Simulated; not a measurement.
# AgBr (model cell, started as NiAs type): phonon inputs changed, part 2 of 2

Which inputs matter for the phonons of AgBr (model cell, started as NiAs type), and which break the run?

DFT PBE, scalar-relativistic, plane waves, PAW; PAW set soft_1.

So far. Step 2 (Zone-centre response): Before it was imposed, the acoustic sum rule was missed by 1.1e-4 eV/Å² and the charge sum rule by 0.0051 e. Small misses are needed for a sound result but don't prove that mesh and cutoff are converged. The lowest optical mode is real, 41.0 cm⁻¹.

The structure was built from a prototype and need not be the compound's stable phase.

## Step 3: Phonons on a q mesh

Stability and thermal properties need the whole zone. Linear response on a 3×3×2 q mesh gives force constants as far as a supercell of that size would, and the tensors from the zone-centre run are typed in so that the long-range dipole term is interpolated apart.

input.yaml

```yaml
crystal:
  lattice:
    - [4.2672530952, 0.0, 0.0]
    - [-2.1336265476, 3.6955495848, 0.0]
    - [0.0, 0.0, 6.3626524306]
  atoms:
    - { symbol: Ag, position: [0.0, 0.0, 0.0] }
    - { symbol: Ag, position: [0.0, 0.0, 0.5] }
    - { symbol: Br, position: [0.3333333333, 0.6666666667, 0.25] }
    - { symbol: Br, position: [0.6666666667, 0.3333333333, 0.75] }
kpoints:
  mp_grid: { grid: [9, 9, 6] }
hamiltonian:
  xc: pbe
  pseudopotentials: { kind: paw, paw: { folder: soft_1 } }
scf:
  occupations: { method: fixed }
output:
  eigenvalues: true
phonons:
  method: dfpt
  qmesh: [3, 3, 2]
  temperatures: { t_max: 1000, t_step: 50 }
  qpath:
    path:
      - [[0.0, 0.0, 0.0], [0.5, 0.0, 0.0], [0.33333333, 0.33333333, 0.0], [0.0, 0.0, 0.0], [0.0, 0.0, 0.5], [0.5, 0.0, 0.5], [0.33333333, 0.33333333, 0.5], [0.0, 0.0, 0.5]]
      - [[0.5, 0.0, 0.5], [0.5, 0.0, 0.0]]
      - [[0.33333333, 0.33333333, 0.5], [0.33333333, 0.33333333, 0.0]]
    npoints: 10
  non_analytic_term:
    high_frequency_dielectric_tensor: [[5.9863, 0.0, 0.0], [0.0, 5.9863, 0.0], [0.0, 0.0, 5.848]]
    born_effective_charges:
      - { species: Ag, tensor: [[1.5593, 0.0, 0.0], [0.0, 1.5593, 0.0], [0.0, 0.0, 1.4499]] }
      - { species: Ag, tensor: [[1.5593, 0.0, 0.0], [0.0, 1.5593, 0.0], [0.0, 0.0, 1.4499]] }
      - { species: Br, tensor: [[-1.5593, 0.0, 0.0], [0.0, -1.5593, 0.0], [0.0, 0.0, -1.4499]] }
      - { species: Br, tensor: [[-1.5593, 0.0, 0.0], [0.0, -1.5593, 0.0], [0.0, 0.0, -1.4499]] }
    source: "zone-centre run at this cell"
```

Command:

```
> dft run input.yaml --threads 4 --pin off --max-ram 10240MiB --backend cpu --events-out ev --progress --plain --runs-dir out
```

Numbers of over 12 decimals in the logs are rounded to 6 here.

What it wrote:

```text
Warning: phonons: the dynamical matrix that this run interpolates holds no multipole term above the dipole-dipole one, and a site of this crystal is no centre of inversion, so its interpolated transverse optical and acoustic branches and sound speeds can stay off near Gamma, and the density of states and the thermodynamics with them. What a run solves at a wave vector of phonons.qpoints, Gamma apart, where the deck admits one, is free of this, and under fd what a larger phonons.supercell samples
[...]
Crystal: 4 atoms, lattice volume = 100.338 Å³
Basis set: ecut = 420 eV, 1959 PW (Γ), exchange–correlation on 60×60×96 points (8 copies of the dense FFT grid, shifted against one another)
Bands: 32, of which v1, the nominal top of the filled ones, is band 26 counted from 1 (25 counted from 0)
Symmetry: 24 space group operations
k-points: 48 of 486
[...]
SCF iter   1: F=—  HF=-20749.666918 eV  |F-HF|=—  |Δ(HF+E_count)|=         —  Δρ=4.28e-2  dr2=2.48e0  ethr=3.10e-3  ⟨swp⟩=4.1  Hψ=4820  notcnv=0  defer=162
[...]
SCF iter  11: F=-20748.885990 eV  HF=-20748.885990 eV  |F-HF|=3.64e-12  |Δ(HF+E_count)|=  4.00e-11  Δρ=2.00e-8  dr2=3.23e-13  ethr=1.00e-12  ⟨swp⟩=11.8  Hψ=9360  notcnv=0
SCF 1 converged in 11 iterations: F = -20748.885990 eV  dr2 = 3.23e-13
[...]
NSCF: frozen V_eff on 48 k-points
[...]
DFPT response loops at q = (0, 0, 0) (fractional): preconditioner auto → Resta (q_TF=auto, 2.445 Å⁻¹)  ε∞=9.9 (no band partly filled); β = 1.00, the filter's whole step (`scf.mixing.beta` (0.50) is not read by the response loops at its default; to damp them type it under 1.00, their step now; it binds the ground state too); Broyden in place of MSR1
[...]
SCF converged after 11 iterations
Free energy (F): -20748.885990 eV
[...]
Internal energy: -20748.885990 eV  (E = F + TS)
E sigma→0 (E₀):  -20748.885990 eV
Fermi energy:    7.117585 eV
[...]
--- Band table (eV; the first three rows and the last of 48) ---
  k-point 0: bands = [... 22 lower, 5.7709, 5.8097, 7.1081, 7.1081, 7.7346, 10.7208, 14.0919, 14.0919, ... 2 higher]
  k-point 1: bands = [... 22 lower, 5.6465, 5.6714, 7.0400, 7.0400, 8.1850, 10.6823, 14.1134, 14.1496, ... 2 higher]
  k-point 2: bands = [... 22 lower, 6.1009, 6.1009, 6.8386, 6.8386, 9.0272, 10.4323, 14.2519, 14.3428, ... 2 higher]
  k-point 47: bands = [... 22 lower, 5.2301, 5.2301, 7.0478, 7.0478, 11.2552, 11.2552, 12.6568, 12.6568, ... 2 higher]
--- Phonons (Γ-DFPT): 4 representative perturbations + reference (Σ response iterations 12) ---
  ASR residual: 1.053e-4 → 0.000e0 eV/Å²; symmetrization residual: 4.388e-6 eV/Å²
  ASR residual per site (eV/Å²): 1.05e-4 1.05e-4 1.89e-5 1.89e-5
[...]
--- Phonons (arbitrary-q DFPT): 6 irreducible q on the 3×3×2 mesh ---
  q = [0.0000, 0.0000, 0.0000] (star 1, of the zone-centre solve; hermiticity 4.01e-6, symmetrization 4.79e-12): -0.00 -0.00 -0.00 41.00 43.45 43.45 56.88 56.88 74.82 74.82 79.55 117.99
  q = [0.0000, 0.0000, -0.5000] (star 1, 4 solved perturbations in 350 linear systems a pass and spin channel, the states on 140 of 486 k-point pairs; hermiticity 7.76e-6, symmetrization 1.76e-10): 21.70 21.70 21.70 21.70 59.81 59.81 69.62 69.62 69.62 69.62 107.14 107.14
[...]
sum rule: each row above includes the acoustic sum rule's correction from the zone centre's row sums; it moved no ω² by more than (0.52 cm⁻¹)²
  mesh force constants: q→R imaginary residual 0.00e0; ASR residual 1.053e-4 → 0.000e0 eV/Å²; symmetrization residual 3.109e-15 eV/Å²
  interpolated dispersion: 94 rows × 12 modes
  density of states and harmonic sums: on the 18×18×10 q-mesh, interpolated from the force constants of a 3×3×2 supercell (with the dipole–dipole term of supplied tensors)
  largest difference from the sums on the solved wave vectors: F 4.83e-2 eV, S 6.26e-5 and C_V 1.43e-5 eV/K
  zero-point energy: 0.048985 eV/cell   skipped modes (ω ≤ 0): 3   left out of the sums: 7.72e-5 of the cell's modes: C_V's classical limit lies that fraction below 3 k_B per atom; for a crystal, a wire or a layer, F and S can be off by more, and a phonons.interpolated_qmesh denser along its periods is the remedy for the sampling
```

It took 4.9 min on 4 threads of Arm Neoverse V2, shared host; peak memory 1.9 GiB; 19 min of CPU time.

Numbers from this step:

```
sum-rule residual before enforcement                    : 1.05e-4 eV/Å²
lowest frequency on the path                            : 0 cm⁻¹
highest frequency on the path or at a solved wavevector : 125.2 cm⁻¹
mean frequency                                          : 65.8 cm⁻¹
Debye temperature (second moment)                       : 136 K
logarithmic mean frequency                              : 57.7 cm⁻¹
lowest mode on the q mesh (acoustic modes at Γ apart)   : 21.7 cm⁻¹
zero-point energy per atom                              : 12.25 meV
heat capacity at 300 K                                  : 24.69 J/(mol atoms K)
vibrational entropy at 300 K                            : 57.11 J/(mol atoms K)
```

Frequencies (cm⁻¹) solved at each irreducible wavevector; negative means imaginary. Frequencies by wavevector, by row:

```
q in reciprocal lattice units  star  mode 1  mode 2  mode 3  mode 4  mode 10  mode 11  mode 12
                        0 0 0     1       0       0       0      41     74.8     79.5      118
                     0 0 -0.5     1    21.7    21.7    21.7    21.7     69.6    107.1    107.1
                   0 0.3333 0     6    23.4    23.7    43.4    44.9    106.8    107.2      121
                0 0.3333 -0.5     6    29.9    29.9    32.4    32.4     79.6    115.8    115.8
              0.3333 0.3333 0     2    22.5    31.5      45      45     96.8    105.8    119.7
           0.3333 0.3333 -0.5     2    29.7    29.7    35.1    35.1    112.8    114.2    114.2
```

Symmetry leaves 6 wavevectors to solve. The lowest mode among them, the acoustic zeros apart, lies at q = (0, 0, -0.5) and is real, 21.7 cm⁻¹.

## Step 4: Test: the unrelaxed cell

The change under test: the unrelaxed cell. Away from rest the second derivatives are not those of a minimum. Against the base run the input also has a 2×2×2 q mesh, its own field response in place of the typed tensors, a 10×10×6 k mesh and a cap on SCF iterations.

input.yaml

```yaml
crystal:
  lattice:
    - [4.26626, 0.0, 0.0]
    - [-2.13313, 3.69469, 0.0]
    - [0.0, 0.0, 6.82601]
  atoms:
    - { symbol: Ag, position: [0.0, 0.0, 0.0] }
    - { symbol: Ag, position: [0.0, 0.0, 0.5] }
    - { symbol: Br, position: [0.333333, 0.666667, 0.25] }
    - { symbol: Br, position: [0.666667, 0.333333, 0.75] }
kpoints:
  mp_grid: { grid: [10, 10, 6] }
hamiltonian:
  xc: pbe
  pseudopotentials: { kind: paw, paw: { folder: soft_1 } }
scf:
  occupations: { method: fixed }
  max_iter: 60
output:
  eigenvalues: true
phonons:
  method: dfpt
  dielectric: true
  rigid_motions: translations
  qmesh: [2, 2, 2]
  temperatures: { t_max: 1000, t_step: 50 }
  qpath:
    path:
      - [[0.0, 0.0, 0.0], [0.5, 0.0, 0.0], [0.33333333, 0.33333333, 0.0], [0.0, 0.0, 0.0], [0.0, 0.0, 0.5], [0.5, 0.0, 0.5], [0.33333333, 0.33333333, 0.5], [0.0, 0.0, 0.5]]
      - [[0.5, 0.0, 0.5], [0.5, 0.0, 0.0]]
      - [[0.33333333, 0.33333333, 0.5], [0.33333333, 0.33333333, 0.0]]
    npoints: 10
```

What it wrote:

```text
Warning: the atoms were moved onto the symmetric positions of the space group found under crystal.symmetry.tolerance 1.0e-5 (fractional; no operation is sought that the atoms, as they stand in a round, miss by more than twice it, and no atom is moved by as much as it), and the run uses the moved positions. Before a round's move an operation carried an atom to 4.27e-6 Å from where it should land, the largest such dist [...]
[...]
Crystal: 4 atoms, lattice volume = 107.595 Å³
Basis set: ecut = 420 eV, 2069 PW (Γ), exchange–correlation on 60×60×96 points (8 copies of the dense FFT grid, shifted against one another)
Bands: 32, of which v1, the nominal top of the filled ones, is band 26 counted from 1 (25 counted from 0)
Symmetry: 24 space group operations
k-points: 172 of 600 (irreducible under 2 space group operations, time reversal used)
[...]
SCF iter   1: F=—  HF=-20749.633405 eV  |F-HF|=—  |Δ(HF+E_count)|=         —  Δρ=4.26e-2  dr2=2.58e0  ethr=3.10e-3  ⟨swp⟩=4.1  Hψ=17281  notcnv=0  defer=629
[...]
SCF iter  10: F=-20748.821763 eV  HF=-20748.821763 eV  |F-HF|=7.28e-12  |Δ(HF+E_count)|=  7.02e-10  Δρ=2.12e-7  dr2=4.48e-11  ethr=1.00e-12  ⟨swp⟩=12.1  Hψ=35909  notcnv=0
SCF 1 converged in 10 iterations: F = -20748.821763 eV  dr2 = 4.48e-11
[...]
Bands: 27, of which v1, the nominal top of the filled ones, is band 26 counted from 1 (25 counted from 0)
k-points: 90 of 600 (irreducible under 8 space group operations)
[...]
Eigensolver: Dense (90 Hₖ)
SCF iter   1: F=—  HF=-20748.796185 eV  |F-HF|=—  |Δ(HF+E_count)|=         —  Δρ=2.83e-4  dr2=1.05e-5  ethr=1.00e-1
[...]
SCF iter   4: F=-20748.796220 eV  HF=-20748.796220 eV  |F-HF|=3.47e-8  |Δ(HF+E_count)|=   6.80e-9  Δρ=4.43e-6  dr2=1.72e-8  ethr=7.73e-10
SCF 1 converged in 4 iterations: F = -20748.796220 eV  dr2 = 1.72e-8
[...]
SCF converged after 10 iterations
Free energy (F): -20748.821763 eV
[...]
Internal energy: -20748.821763 eV  (E = F + TS)
E sigma→0 (E₀):  -20748.821763 eV
Fermi energy:    6.098403 eV
[...]
--- Band table (eV; the first three rows and the last of 172) ---
  k-point 0: bands = [... 22 lower, 4.6848, 4.7236, 6.0943, 6.0943, 6.7563, 10.0235, 12.4091, 13.4805, ... 2 higher]
  k-point 1: bands = [... 22 lower, 4.8307, 4.8307, 6.0317, 6.0317, 7.1511, 9.8904, 12.4940, 13.5339, ... 2 higher]
  k-point 2: bands = [... 22 lower, 5.2042, 5.2042, 5.8489, 5.8489, 7.9392, 9.4584, 12.8411, 13.7078, ... 2 higher]
  k-point 171: bands = [... 22 lower, 4.4741, 5.0402, 5.2236, 5.8084, 9.4995, 10.2036, 11.8484, 12.8583, ... 2 higher]
[...]
ASR residual: 1.295e-4 → 0.000e0 eV/Å²; symmetrization residual: 5.724e-6 eV/Å²
  ASR residual per site (eV/Å²): 1.30e-4 1.30e-4 5.94e-6 5.94e-6
[...]
ε∞ (high-frequency dielectric tensor):
        5.614351     0.000000     0.000000
       -0.000000     5.614351     0.000000
        0.000000     0.000000     5.689726
  ε⁰ (static dielectric tensor: ions relaxed, cell fixed):
       26.462055     0.000000    -0.000000
        0.000000    26.462055     0.000000
       -0.000000     0.000000   129.333506
  ε⁰ − ε∞ (ionic part):
       20.847703     0.000000    -0.000000
        0.000000    20.847703     0.000000
       -0.000000     0.000000   123.643781
[...]
Born effective charges Z* (e; rows j = field, columns β = displacement):
    site 0:
         1.54536   -0.00000   -0.00000
        -0.00000    1.54536   -0.00000
        -0.00000    0.00000    1.56071
    site 1:
         1.54536   -0.00000    0.00000
        -0.00000    1.54536    0.00000
         0.00000   -0.00000    1.56071
    site 2:
        -1.54536    0.00000    0.00000
        -0.00000   -1.54536    0.00000
         0.00000   -0.00000   -1.56071
    site 3:
        -1.54536    0.00000    0.00000
         0.00000   -1.54536    0.00000
         0.00000   -0.00000   -1.56071
  Z* charge neutrality: 3.217e-3 e pre-enforcement
  solved inside a basis spanned on kpoints, on 10×10×6 k-points, its susceptibility summed on 16×16×8: ε∞ is read to err by 1.8e-2, Z* by 2.3e-2 e (field_mesh: kpoints solves on kpoints); Z* is corrected for what the basis lacks
  optical modes at Γ without the LO–TO term, one row a degenerate level:
      ω (cm⁻¹)  modes    IR ((D/Å)²/amu)
         19.81      1             2.4485
         26.84      2             0.0000
         28.54      2             0.0000
         47.78      2             4.8012
         66.44      1             0.0000
        103.51      1             0.0000
  optical modes at Γ + LO–TO along q̂ = [1.0000, 0.0000, 0.0000]:
      ω (cm⁻¹)  modes    IR ((D/Å)²/amu)
         19.81      1             2.4485
         26.84      2             0.0000
         28.54      2             0.0000
         47.78      1             2.4006
         66.44      1             0.0000
        103.51      1             0.0000
        103.72      1             2.4006
  optical modes at Γ + LO–TO along q̂ = [0.0000, 1.0000, 0.0000]:
      ω (cm⁻¹)  modes    IR ((D/Å)²/amu)
         19.81      1             2.4485
         26.84      2             0.0000
         28.54      2             0.0000
         47.78      1             2.4006
         66.44      1             0.0000
        103.51      1             0.0000
        103.72      1             2.4006
  optical modes at Γ + LO–TO along q̂ = [0.0000, 0.0000, 1.0000]:
      ω (cm⁻¹)  modes    IR ((D/Å)²/amu)
         26.84      2             0.0000
         28.54      2             0.0000
         47.78      2             4.8012
         66.44      1             0.0000
         94.46      1             2.4485
        103.51      1             0.0000
--- Phonons (arbitrary-q DFPT): 4 irreducible q on the 2×2×2 mesh ---
[...]
interpolated dispersion: 94 rows × 12 modes
[...]
zero-point energy: 0.037195 eV/cell   skipped modes (ω ≤ 0): 101, of them read as no rigid motion or as one in doubt: 98 (4.327e-1 modes/cell left out, lowest -32.62 cm⁻¹)   left out of the sums: 3.61e-2 of the cell's modes: C_V's classical limit lies that fraction below 3 k_B per atom; for a crystal, a wire or a layer, F and S can be off by more, and a phonons.interpolated_qmesh denser along its periods is the remedy for the sampling
```

It took 4.5 min on 4 threads; peak memory 2.3 GiB.

The run finished. A setting was moved off its sound value on purpose, so it serves as a test and not as the result.

The fault put into the input: phonons at the unrelaxed input cell.

## Step 5: Test: symmetry off

The change under test: symmetry off. The result should not change, only the cost. Against the base run the input also has no typed dielectric and Born tensors and no q mesh.

input.yaml

```yaml
crystal:
  lattice:
    - [4.2672530952, 0.0, 0.0]
    - [-2.1336265476, 3.6955495848, 0.0]
    - [0.0, 0.0, 6.3626524306]
  atoms:
    - { symbol: Ag, position: [0.0, 0.0, 0.0] }
    - { symbol: Ag, position: [0.0, 0.0, 0.5] }
    - { symbol: Br, position: [0.3333333333, 0.6666666667, 0.25] }
    - { symbol: Br, position: [0.6666666667, 0.3333333333, 0.75] }
  symmetry: { detect: false }
kpoints:
  mp_grid: { grid: [9, 9, 6] }
hamiltonian:
  xc: pbe
  pseudopotentials: { kind: paw, paw: { folder: soft_1 } }
scf:
  occupations: { method: fixed }
output:
  eigenvalues: true
phonons:
  method: dfpt
```

What it wrote:

```text
[...]
Crystal: 4 atoms, lattice volume = 100.338 Å³
Basis set: ecut = 420 eV, 1959 PW (Γ), exchange–correlation on 60×60×90 points (8 copies of the dense FFT grid, shifted against one another)
Bands: 32, of which v1, the nominal top of the filled ones, is band 26 counted from 1 (25 counted from 0)
Symmetry: 1 space group operations
k-points: 244 of 486 (time reversal used)
[...]
SCF iter   1: F=—  HF=-20749.675930 eV  |F-HF|=—  |Δ(HF+E_count)|=         —  Δρ=4.30e-2  dr2=2.50e0  ethr=3.10e-3  ⟨swp⟩=4.1  Hψ=24497  notcnv=0  defer=828
[...]
SCF iter  11: F=-20748.885990 eV  HF=-20748.885990 eV  |F-HF|=7.28e-12  |Δ(HF+E_count)|=  3.71e-10  Δρ=2.61e-7  dr2=5.83e-11  ethr=1.00e-12  ⟨swp⟩=12.0  Hψ=51120  notcnv=0
SCF 1 converged in 11 iterations: F = -20748.885990 eV  dr2 = 5.83e-11
[...]
SCF converged after 11 iterations
Free energy (F): -20748.885990 eV
[...]
Internal energy: -20748.885990 eV  (E = F + TS)
E sigma→0 (E₀):  -20748.885990 eV
Fermi energy:    7.117583 eV
[...]
--- Band table (eV; the first three rows and the last of 244) ---
  k-point 0: bands = [... 22 lower, 5.7709, 5.8097, 7.1081, 7.1081, 7.7346, 10.7208, 14.0919, 14.0919, ... 2 higher]
  k-point 1: bands = [... 22 lower, 5.6465, 5.6714, 7.0400, 7.0400, 8.1850, 10.6823, 14.1134, 14.1496, ... 2 higher]
  k-point 2: bands = [... 22 lower, 6.1009, 6.1009, 6.8386, 6.8386, 9.0272, 10.4323, 14.2519, 14.3427, ... 2 higher]
  k-point 243: bands = [... 22 lower, 5.2863, 5.7018, 6.4619, 6.8950, 10.5894, 11.0945, 12.5891, 14.0757, ... 2 higher]
[...]
k mesh reduced under 1 symmetry operation, with k and −k counted as one. Each operation leaves every solved perturbation unchanged. A smaller set is not used because the run's symmetry group and k mesh have no further operation
  ASR residual: 2.181e-4 → 0.000e0 eV/Å²; symmetrization residual: 6.541e-6 eV/Å²
  ASR residual per site (eV/Å²): 2.18e-4 1.90e-4 2.30e-5 2.69e-5
[...]
non-analytic LO–TO correction: not included (Born effective charges unavailable; polar crystals: no LO–TO splitting at Γ)
```

Elapsed: 3 min, on 4 threads; peak memory 2.1 GiB.

This step gave:

| Item | Value |
| --- | --- |
| sum-rule residual before enforcement | 2.18e-4 eV/Å² |

Without the LO-TO term. Patterns of degenerate modes are one choice out of their space. Modes at Γ, with each element's share of the kinetic energy:

```
mode  frequency (cm⁻¹)  symmetry  Ag %  Br %
   1               0.0  acoustic    57    43
   2               0.0  acoustic    57    43
   3               0.0  acoustic    57    43
   4              41.0       A2u    43    57
   5              43.5       E2u   100     0
   6              43.5       E2u   100     0
   7              56.9       E2g     0   100
   8              56.9       E2g     0   100
   9              74.8       E1u    43    57
  10              74.8       E1u    43    57
  11              79.5       B2u   100     0
  12             118.0       B1g     0   100
```

With symmetry off the modes at Γ move by less than 0.1 cm⁻¹.

## Step 6: Summary of results

```json
{
 "highest optical mode at the zone centre (no LO-TO term), base": "118 cm⁻¹",
 "lowest optical zone-centre mode, base": "41.0 cm⁻¹",
 "highest optical mode at the zone centre (no LO-TO term), symmetry off": "118 cm⁻¹",
 "lowest optical zone-centre mode, symmetry off": "41.0 cm⁻¹"
}
```

In words: Of the tests that ran, the largest move (28.3 cm⁻¹) comes with the unrelaxed cell. With the unrelaxed cell the modes at Γ move by up to 28.3 cm⁻¹, and the result is not to be trusted. With symmetry off the modes at Γ move by less than 0.1 cm⁻¹. With the field response the log warns that the k mesh is coarse for the force constants too, so the frequencies may not be converged. The program warns that the interpolation holds no quadrupole term, so branches close to Γ can be off in this crystal. The starting cell was built on a prototype and not taken from a measurement, so the phase need not exist. These are harmonic frequencies at zero temperature: anharmonic shifts, linewidths and thermal expansion are left out.

[Logs are printed without paths, hosts, clocks, repeated set-up lines and the standing remarks that a program may print on its own settings, such as how far it seeks lower states.]

[Hosts, paths, dates, database ids (printed as entryN), source tags and the programs' standing remarks are cut or masked in the printed files.]
